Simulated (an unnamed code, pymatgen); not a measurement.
# Powder indexing, worked

Radiation: Cu Kα1 X-rays, λ = 1.54056 Å. One phase. It contains Pb and Zn.

Calculated pattern (pymatgen): kinematic powder X-ray diffraction, neutral independent atoms without anomalous dispersion, Lorentz-polarisation factor of an unpolarised beam without monochromator, isotropic B of 0.57 Å² (Pb) and 0.74 Å² (Zn). Listed are lines of intensity 1 or more between 1° and 40°.

| 2θ (°) | d (Å) | I |
| --- | --- | --- |
| 6.714 | 13.1534 | 32.8 |
| 13.452 | 6.5767 | 14.6 |
| 20.237 | 4.3845 | 11.4 |
| 27.094 | 3.2883 | 10.5 |
| 33.766 | 2.6523 | 35.4 |
| 34.052 | 2.6307 | 10.3 |
| 34.467 | 2.6000 | 13.7 |
| 36.498 | 2.4598 | 23.6 |
| 39.684 | 2.2694 | 100.0 |

Find the lattice, the cell and the symmetry.

A cell with hexagonal axes accounts for every line: 1/d² = 4(h² + hk + k²)/(3a²) + l²/c². Least squares over the listed lines gives 4/(3a²) = 0.142154 and 1/c² = 0.005780 Å⁻².

```
2θ (°)  1/d² obs  hkl  1/d² calc
 6.714   0.00578  001    0.00578
13.452   0.02312  002    0.02312
20.237   0.05202  003    0.05202
27.094   0.09248  004    0.09248
33.766   0.14215  100    0.14215
34.052   0.14450  005    0.14450
34.467   0.14793  101    0.14793
36.498   0.16527  102    0.16527
39.684   0.19418  103    0.19417
```

Cell: a = 3.0626 Å, c = 13.1534 Å; volume 106.8 Å³.

In the true structure no condition holds for general hkl: the lattice is primitive. The space group sets no further condition on zones or rows. Absences alone leave P3, P-3, P312, P321, P3m1, P31m, P-31m, P-3m1, P6, P-6, P6/m, P622, P6mm, P-6m2, P-62m and P6/mmm; intensities must choose among them.

The lines alone don't give the cell's content. In the model, 1 formula unit of Zn5Pb fills the cell, 17.8 Å³ a site, density 8.30 g/cm³.

The pattern was computed from this structure, Zn5Pb, P-6m2 (no. 187):

| site | atom | x | y | z |
| --- | --- | --- | --- | --- |
| 1a | Pb | 0 | 0 | 0 |
| 2i | Zn | 2/3 | 1/3 | 0.2049 |
| 2g | Zn | 0 | 0 | 0.3528 |
| 1f | Zn | 2/3 | 1/3 | 1/2 |

A made-up structure: cell and coordinates come from a PBEsol relaxation of a made-up starting structure.

Run times and hardware (Zn5Pb), all on 4 threads of Arm Neoverse V1, shared host:

| program | run | level | atoms | k-mesh | cutoff | wall time |
| --- | --- | --- | --- | --- | --- | --- |
| pymatgen | X-ray powder pattern | – | – | – | – | 1.4 s |
| unnamed code | cell relaxation | PBEsol | 6 | 10×10×2 | 420 eV | 40 s |

[Logs are printed without paths, hosts, clocks, repeated set-up lines and the standing remarks that a program may print on its own settings, such as how far it seeks lower states.]

[A formula made up here can match a known compound.]
